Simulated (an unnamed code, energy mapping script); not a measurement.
# YNiO2 in the infinite layer structure: exchange couplings from total energies, part 2 of 2

Aim: the exchange couplings of YNiO2 in the infinite layer structure from the energies of a few collinear orders, and the ordering temperature that they give.

PBEsol with U = 4.8 eV on Ni d, ortho-atomic projectors, high accuracy preset; plane waves, U on orthogonalised atomic orbitals unless named otherwise, collinear spin, no spin–orbit coupling.

So far. Step 9 (Parallel start in cell D (8 atoms)): The run ends ferromagnetic. For each magnetic atom its energy differs from the parallel run of the first cell by 1.27 meV, an error that one common reference would have brought in. Step 10 (Run 8 (compensated +−; cell D, 8 atoms)): The run ends antiferromagnetic, 25.64 meV a magnetic atom above the parallel order of its cell (energies taken at zero occupation width, not the printed F).

### Step 11. Parallel start in cell E (8 atoms)

This run holds the same structure in another cell (a 3.103 → 3.932 Å, c 7.865 → 6.206 Å).

input.yaml

```yaml
crystal:
  lattice:
    - [3.932394766, 0.0, 0.0]
    - [0.0, 3.932394766, 0.0]
    - [0.0, 0.0, 6.206240078]
  atoms:
    - { symbol: "Y", position: [0.5, 0.5, 0.25] }
    - { symbol: "Y", position: [0.5, 0.5, 0.75] }
    - { symbol: Ni, position: [0.0, 0.0, 0.0], spin: 2.0 }
    - { symbol: Ni, position: [0.0, 0.0, 0.5], spin: 2.0 }
    - { symbol: O, position: [0.5, 0.0, 0.0] }
    - { symbol: O, position: [0.5, 0.0, 0.5] }
    - { symbol: O, position: [0.0, 0.5, 0.0] }
    - { symbol: O, position: [0.0, 0.5, 0.5] }
magnetization:
  spin_polarized: true
kpoints:
  mp_grid: { grid: [9, 9, 6] }
hamiltonian:
  xc: pbesol
  hubbard:
    sites:
      - { species: Ni, l: d, u_eff: 4.8 }
      - { site: 2, l: d, u_eff: 4.8, starting_ns: [{ spin: up, occupation_matrix: ni2_major }, { spin: down, occupation_matrix: ni2_minor }] }
      - { site: 3, l: d, u_eff: 4.8, starting_ns: [{ spin: up, occupation_matrix: ni2_major }, { spin: down, occupation_matrix: ni2_minor }] }
    projectors: ortho-atomic
    occupation_matrices:
      ni2_major:
        matrix:
          - [0.921, 0.0, 0.0, 0.0, 0.0]
          - [0.0, 0.979, 0.0, 0.0, 0.0]
          - [0.0, 0.0, 0.979, 0.0, 0.0]
          - [0.0, 0.0, 0.0, 0.935, 0.0]
          - [0.0, 0.0, 0.0, 0.0, 0.985]
      ni2_minor:
        matrix:
          - [0.88, 0.0, 0.0, 0.0, 0.0]
          - [0.0, 0.973, 0.0, 0.0, 0.0]
          - [0.0, 0.0, 0.973, 0.0, 0.0]
          - [0.0, 0.0, 0.0, 0.157, 0.0]
          - [0.0, 0.0, 0.0, 0.0, 0.982]
scf:
  occupations: { method: fermi_dirac, width: 0.05 }
output:
  eigenvalues: true
accuracy: high
```

Run with:

```
> dft run input.yaml --threads 4 --pin off --max-ram 8192MiB --backend cpu --events-out ev --progress --plain --runs-dir out
```

The job ended after 19 s (4 threads of Arm Neoverse V2, shared host; peak memory 0.8 GiB; 74 s of CPU time).

The run ends ferromagnetic. For each magnetic atom its energy differs from the parallel run of the first cell by -0.59 meV, an error that one common reference would have brought in.

### Step 12. Compensated +− start in cell E (8 atoms)

This order reverses 2 of the 2 neighbours at 3.10 Å, 0 of the 4 neighbours at 3.93 Å and 8 of the 8 neighbours at 5.01 Å, counted for an average magnetic atom.

input.yaml, as its differences from that of step 11:

```diff
@@ -9,3 +9,3 @@
     - { symbol: Ni, position: [0.0, 0.0, 0.0], spin: 2.0 }
-    - { symbol: Ni, position: [0.0, 0.0, 0.5], spin: 2.0 }
+    - { symbol: Ni, position: [0.0, 0.0, 0.5], spin: -2.0 }
     - { symbol: O, position: [0.5, 0.0, 0.0] }
@@ -24,3 +24,3 @@
       - { site: 2, l: d, u_eff: 4.8, starting_ns: [{ spin: up, occupation_matrix: ni2_major }, { spin: down, occupation_matrix: ni2_minor }] }
-      - { site: 3, l: d, u_eff: 4.8, starting_ns: [{ spin: up, occupation_matrix: ni2_major }, { spin: down, occupation_matrix: ni2_minor }] }
+      - { site: 3, l: d, u_eff: 4.8, starting_ns: [{ spin: up, occupation_matrix: ni2_minor }, { spin: down, occupation_matrix: ni2_major }] }
     projectors: ortho-atomic
```

Run time: 6.7 s. Hardware: 4 threads; peak memory 0.79 GiB.

The run ends antiferromagnetic, 1.45 meV a magnetic atom below the parallel order of its cell (energies taken at zero occupation width, not the printed F).

### Step 13. The fit

Each energy difference is a sum of couplings weighted by the pairs that the order reverses. A few near shells are fitted to the differences by least squares. Energies are those extrapolated to zero occupation width, not the free energies F.

The orders side by side; each is measured from the parallel order in the same cell and on the same mesh:

```tsv
order	atoms	energy (meV a magnetic atom)	moments (μB)	moments kept as typed	opposed neighbours at 3.10, 3.93, 5.01 Å
parallel in cell A	8	0.00	0.84	yes	0, 0, 0
compensated +− in cell A	8	26.13	0.89	yes	2, 2, 4
parallel in cell B	8	0.00	0.85	yes	0, 0, 0
compensated +− in cell B	8	5.74	0.91	yes	0, 4, 8
parallel in cell C	8	0.00	0.84	yes	0, 0, 0
compensated +− in cell C	8	5.22	0.91	yes	2, 4, 0
parallel in cell D	8	0.00	0.84	yes	0, 0, 0
compensated +− in cell D	8	25.64	0.88	yes	0, 2, 4
parallel in cell E	8	0.00	0.84	yes	0, 0, 0
compensated +− in cell E	8	-1.45	0.84	yes	2, 0, 8
```

Fitted to E = −Σ J e·e over ordered pairs of unit vectors (J > 0 favours parallel moments):

```tsv
pair	distance (Å)	neighbours	J (meV)
Ni–Ni	3.10	2	-0.144
Ni–Ni	3.93	4	0.759
Ni–Ni	5.01	8	-0.0375
Ni–Ni	5.56	4	2.93
```

These orders cannot tell some unfitted shells from fitted ones: the value at 3.10 Å holds J(3.10) + 4 J(8.45), the value at 3.93 Å holds J(3.93) + 2 J(7.35) and the value at 5.56 Å holds J(5.56) + 2 J(8.33); other unfitted shells add to the values wholly or in part. No temperature is drawn.

Adding the shell at 6.37 Å gives -0.060, 0.78, -0.029, 2.9 and -0.046 meV, an exact solve that tests nothing.

Limits of this fit: the pairs at 6.21 Å are left out of the fit, though near enough to matter; the parallel runs differ by 2.9 meV between cells, so mesh or basis is not converged.

### Step 14. Against another level

The first set of orders, under PBE+U (6 eV), took 10 min of CPU time summed over its finished orders (seed run apart), these 11 min.

```tsv
quantity	this set	first set
J at 3.10 Å, meV	-0.144	-0.378
J at 3.93 Å, meV	0.759	1.86
J at 5.01 Å, meV	-0.0375	0.0615
J at 5.56 Å, meV	2.93	2.72
```

The coupling that led in the first set goes from 2.72 to 2.93 meV.

### Step 15. What came out

| Item | Value |
| --- | --- |
| lowest order tried | compensated +− in cell E |
| largest fitted value (a combination of shells), Ni–Ni at 5.56 Å | 2.93 meV |

What this shows: Of the orders tried, YNiO2 in the infinite layer structure prefers the order “compensated +− in cell E” under PBEsol+U (4.8 eV), with 2 of 2 neighbours at 3.10 Å, 0 of 4 neighbours at 3.93 Å and 8 of 8 neighbours at 5.01 Å opposed. The coupling at 5.56 Å is 1.1 times that of the first set, at 1.1 times the CPU time. The largest fitted value is 2.9 meV, at 5.56 Å. It is a combination of shells that these orders cannot split, so neither its size nor its sign can be laid on that pair alone. The orders also reverse pairs at 6.37 Å, which are not fitted, so the fitted values hold their part too. With 5 differences for 4 couplings the fit misses by 0.54 meV at most, a small part of the spread. In the fitted orders moments change by up to 7.3 % against the parallel run of the same cell, so the mapping is rough. The pairs at 6.21 Å are nearer than the strongest fitted shell or at most 15 % farther, and these orders do not fix their coupling, so no ordering temperature is given. Every order is gapless on its mesh at this level. In a metal exchange reaches farther, and a short model of fixed moments is less apt; where the compound is in fact an insulator, these couplings come from a wrongly metallic state. With a near shell that the orders cannot separate, no temperature is given. The fit is in doubt: the parallel runs differ by 2.9 meV between cells, so mesh or basis is not converged. The couplings are then rough, the small ones most of all. The cell was built from a prototype and relaxed; a distortion that needs a larger cell, or another structure that the compound may prefer, is not captured.

[Logs and program files are shortened in this print: banners, set-up blocks, solver, clock and traceback lines can be left out without a mark of their own.]

[Logs are printed without paths, hosts, clocks, repeated set-up lines and the standing remarks that a program may print on its own settings, such as how far it seeks lower states.]

[Hosts, paths, dates, database ids (printed as entryN), source tags and the programs' standing remarks are cut or masked in the printed files.]

[Where a cell is said to come from a database of computed structures, the database is the Materials Project.]
